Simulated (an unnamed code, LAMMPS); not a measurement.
# Na+ FSI- in dimethoxyethane and ethylene carbonate and a fluorinated ether (TTE) at 350 K (144 atoms): a single point, part 2 of 2

Aim: energy, forces, charges and density of states of Na+ FSI- in dimethoxyethane and ethylene carbonate and a fluorinated ether (TTE) at 350 K (144 atoms) at a fixed geometry.

unnamed code; Kohn-Sham DFT, LDA, PAW (set soft_2), plane waves.

The cell: 36 F, 34 C, 22 O, 44 H, 2 N, 4 S and 2 Na. The network of contacts between molecules at the start is that of the classical potential that made the cell. The functional has no dispersion term. The density was typed from a rule of thumb and may lie off the real one at this temperature. Only the Γ point is sampled, in a cell whose shortest periodic width is 12 Å.

So far. Step 3 (Plane-wave single point): Mean Löwdin charges: C +0.23, F -0.25, H +0.22, N -0.81, Na +0.78, O -0.47 e (they miss 1.2 % of the electrons, so they add up to more than the cell's charge).

## (4) Structure statistics

These statistics describe the geometry on which the runs were made.

Density 1.47 g/cm³, 13.26 Å³ an atom.

Pair distribution functions g(r), in bins of 0.2 Å:

| r (Å) | total | H-H | H-F | H-C | H-O | H-S | H-N |
| --- | --- | --- | --- | --- | --- | --- | --- |
| 1.00 | 1.56 | 0.00 | 0.00 | 10.80 | 0.00 | 0.00 | 0.00 |
| 1.20 | 1.24 | 0.00 | 0.00 | 7.95 | 0.00 | 0.00 | 0.00 |
| 1.40 | 2.63 | 0.00 | 0.00 | 0.00 | 0.00 | 0.00 | 0.00 |
| 1.60 | 0.56 | 0.56 | 0.00 | 0.00 | 0.00 | 0.00 | 0.00 |
| 1.80 | 0.48 | 5.18 | 0.00 | 0.00 | 0.00 | 0.00 | 0.00 |
| 2.00 | 0.83 | 0.21 | 1.69 | 0.72 | 4.80 | 0.00 | 0.00 |
| 2.20 | 1.38 | 0.63 | 0.88 | 2.79 | 1.87 | 0.00 | 0.00 |
| 2.40 | 1.63 | 2.21 | 1.42 | 0.79 | 0.52 | 0.00 | 0.00 |
| 2.60 | 0.99 | 0.93 | 1.34 | 0.76 | 1.39 | 0.00 | 0.00 |
| 2.80 | 0.81 | 1.12 | 1.07 | 0.85 | 0.91 | 0.00 | 0.00 |
| 3.00 | 0.78 | 0.79 | 0.70 | 0.73 | 0.98 | 0.00 | 0.00 |
| 3.20 | 0.72 | 0.46 | 0.98 | 0.99 | 0.82 | 0.89 | 0.00 |
| 3.40 | 0.75 | 1.01 | 0.88 | 0.92 | 0.94 | 0.00 | 0.76 |
| 3.60 | 0.89 | 0.97 | 0.85 | 0.78 | 0.61 | 1.65 | 0.64 |
| 3.80 | 0.88 | 1.04 | 0.80 | 0.98 | 0.70 | 1.19 | 0.59 |
| 4.00 | 0.86 | 1.23 | 0.55 | 1.01 | 0.88 | 1.09 | 1.08 |
| 4.20 | 0.96 | 0.88 | 1.19 | 0.95 | 0.84 | 0.74 | 0.51 |
| 4.40 | 1.11 | 1.39 | 1.27 | 0.99 | 1.25 | 0.91 | 0.44 |
| 4.60 | 1.04 | 1.23 | 1.02 | 0.96 | 1.00 | 1.65 | 3.67 |
| 4.80 | 0.94 | 0.78 | 1.15 | 1.15 | 0.51 | 0.56 | 2.63 |
| 5.00 | 1.12 | 1.13 | 1.10 | 1.04 | 1.28 | 1.40 | 1.71 |
| 5.20 | 1.04 | 1.10 | 0.90 | 1.05 | 0.84 | 1.44 | 0.65 |
| 5.40 | 0.94 | 1.08 | 0.87 | 0.75 | 0.81 | 1.04 | 1.48 |
| 5.60 | 1.04 | 0.95 | 1.01 | 1.18 | 0.82 | 1.09 | 0.83 |
| 5.80 | 1.04 | 0.81 | 1.14 | 0.92 | 1.07 | 1.54 | 0.51 |
| 6.00 | 0.99 | 0.72 | 1.20 | 0.87 | 0.92 | 1.09 | 0.47 |

Bonds by pair of elements; cutoffs follow the first minimum of g(r), held within bounds set by covalent radii, and pairs that aren't listed don't count as bonded:

| pair A-B | cutoff (Å) | bonds | mean length (Å) | spread (Å) | shortest (Å) | B about A | A about B |
| --- | --- | --- | --- | --- | --- | --- | --- |
| H-C | 1.34 | 44 | 1.09 | 0.033 | 1.01 | 1 | 1.29 |
| F-C | 1.62 | 32 | 1.37 | 0.031 | 1.32 | 0.889 | 0.941 |
| F-S | 1.98 | 4 | 1.57 | 0.02 | 1.56 | 0.111 | 1 |
| F-Na | 2.61 | 4 | 2.35 | 0.149 | 2.21 | 0.111 | 2 |
| C-C | 1.85 | 16 | 1.52 | 0.037 | 1.46 | 0.941 | 0.941 |
| C-O | 1.73 | 26 | 1.42 | 0.061 | 1.25 | 0.765 | 1.18 |
| O-S | 1.88 | 8 | 1.44 | 0.019 | 1.41 | 0.364 | 2 |
| O-Na | 3.02 | 7 | 2.44 | 0.141 | 2.20 | 0.318 | 3.5 |
| S-N | 2.02 | 4 | 1.56 | 0.046 | 1.49 | 1 | 2 |

How many atoms have how many bonded neighbours:

| element | mean | 1 | 2 | 3 | 4 | 5 | 6 |
| --- | --- | --- | --- | --- | --- | --- | --- |
| C | 3.94 | 0 | 0 | 2 | 32 | 0 | 0 |
| F | 1.11 | 32 | 4 | 0 | 0 | 0 | 0 |
| H | 1 | 44 | 0 | 0 | 0 | 0 | 0 |
| N | 2 | 0 | 2 | 0 | 0 | 0 | 0 |
| Na | 5.5 | 0 | 0 | 0 | 0 | 1 | 1 |
| O | 1.86 | 5 | 15 | 2 | 0 | 0 | 0 |
| S | 4 | 0 | 0 | 0 | 4 | 0 | 0 |

Bond angles, per cent of each kind in bins of 5°:

| angle (°) | C-C-F | H-C-O | C-C-H | H-C-H | C-C-O |
| --- | --- | --- | --- | --- | --- |
| 95–100 | 0.0 | 11.1 | 0.0 | 0.0 | 6.2 |
| 100–105 | 5.0 | 22.2 | 9.4 | 16.7 | 12.5 |
| 105–110 | 52.5 | 19.4 | 37.5 | 29.2 | 31.2 |
| 110–115 | 32.5 | 36.1 | 34.4 | 37.5 | 25.0 |
| 115–120 | 10.0 | 11.1 | 18.8 | 16.7 | 25.0 |

Bond angles (no mean is given where the spread exceeds 20°):

| angle | count | mean (°) | spread (°) |
| --- | --- | --- | --- |
| C-C-F | 40 | 110 | 3.4 |
| H-C-O | 36 | 108 | 5.4 |
| C-C-H | 32 | 111 | 4.3 |
| H-C-H | 24 | 110 | 4.9 |
| C-C-O | 16 | 110 | 5.7 |

Bond length by coordination (bonds to H left out):

| element | coordination | atoms | mean bond length (Å) |
| --- | --- | --- | --- |
| C | 3 | 2 | 1.32 |
| C | 4 | 32 | 1.45 |
| F | 1 | 32 | 1.40 |
| F | 2 | 4 | 1.85 |
| Na | 5 | 1 | 2.41 |
| Na | 6 | 1 | 2.42 |
| O | 1 | 5 | 1.43 |
| O | 2 | 15 | 1.59 |
| O | 3 | 2 | 1.79 |

Rings of the network by King's shortest-path rule, up to 12 atoms, one path for each pair of neighbours; H, halogens, alkali and alkaline-earth atoms are left out, and the last column divides by all other atoms, bonded or not:

| ring size (atoms) | rings | per network atom |
| --- | --- | --- |
| 5 | 2 | 0.032 |

By these cutoffs 94 % of C atoms have 4, 89 % of F atoms have 1, all H atoms have 1 and all N atoms have 2 bonded neighbours. The C-C-F angle averages 110° with a spread of 3°. All rings counted have 5 atoms.

The surroundings of S130, which bears the longest force, nearest first, numbered as they follow in the input and with coordinates relative to it.

| atom | x | y | z | distance (Å) | bonds | Löwdin charge (e) | Fx | Fy | Fz (eV/Å) |
| --- | --- | --- | --- | --- | --- | --- | --- | --- | --- |
| S130 | 0.00 | 0.00 | 0.00 | 0.00 | 4 | 2.39 | 1.87 | -7.01 | -2.44 |
| O132 | -1.16 | -0.66 | -0.56 | 1.45 | 2 | -0.74 | -0.45 | 1.00 | 0.26 |
| O131 | 0.66 | -0.87 | 0.96 | 1.45 | 2 | -0.74 | 0.36 | 0.52 | -0.68 |
| N125 | 0.04 | 1.46 | 0.29 | 1.49 | 2 | -0.79 | -0.51 | 2.76 | 0.33 |
| F133 | 0.97 | -0.08 | -1.28 | 1.61 | 1 | -0.42 | 0.20 | 0.73 | 0.16 |
| S126 | -1.04 | 1.65 | 1.40 | 2.40 | 4 | 2.42 | -2.69 | 3.60 | 4.80 |
| F129 | -0.72 | 0.49 | 2.38 | 2.54 | 1 | -0.40 | 0.50 | -1.04 | 0.97 |
| Na143 | -0.52 | -2.96 | -0.16 | 3.01 | 6 | 0.77 | -0.01 | -0.04 | 0.25 |
| O127 | -2.42 | 1.44 | 1.19 | 3.06 | 1 | -0.73 | -1.52 | -1.32 | -2.57 |

The column of bonds counts only the pairs H-C within 1.34 Å, F-C within 1.62 Å, F-S within 1.98 Å, F-Na within 2.61 Å, C-C within 1.85 Å, C-O within 1.73 Å, O-S within 1.88 Å, O-Na within 3.02 Å, S-N within 2.02 Å; other neighbours, such as metal atoms beside each other in a compound, aren't counted, and periodic images can show an atom twice.

## (5) Outcome

```json
{"free energy per atom": "-394.8416 eV/atom", "pressure": "-1.826 GPa", "r.m.s. force component": "1.241 eV/Å", "gap (highest filled to lowest empty level)": "4.237 eV", "wall time of the 1 DFT run": "36 s"}
```

What this shows: The highest filled and lowest empty levels differ by 4.24 eV (at Γ alone); a local or semilocal functional tends to put such gaps too low. In a disordered cell it changes from sample to sample and from frame to frame. By these cutoffs 94 % of C atoms have 4, 89 % of F atoms have 1, all H atoms have 1 and all N atoms have 2 bonded neighbours.

**Limits.** The force components of 1.2 eV/Å r.m.s. come partly from thermal motion and partly from the difference between the classical potential and DFT, above all in bond lengths inside molecules. The pressure of -1.8 GPa is that of one thermal frame, in which the classical model's bond lengths enter as well as the volume, without the kinetic term and with the strain of bonds inside molecules.

Run times and hardware (NaH22C17S2NO11F18, 144 atoms), on shared hosts:

| program | run | level | k-mesh | cutoff | hardware | wall time |
| --- | --- | --- | --- | --- | --- | --- |
| unnamed code | SCF and DOS | LDA | 1×1×1 | 420 eV | 8 threads of AMD EPYC 7R43 (Zen 3) | 36 s |

[Logs are printed without paths, hosts, clocks, repeated set-up lines and the standing remarks that a program may print on its own settings, such as how far it seeks lower states.]

[Hosts, paths, dates, database ids (printed as entryN), source tags and the programs' standing remarks are cut or masked in the printed files.]
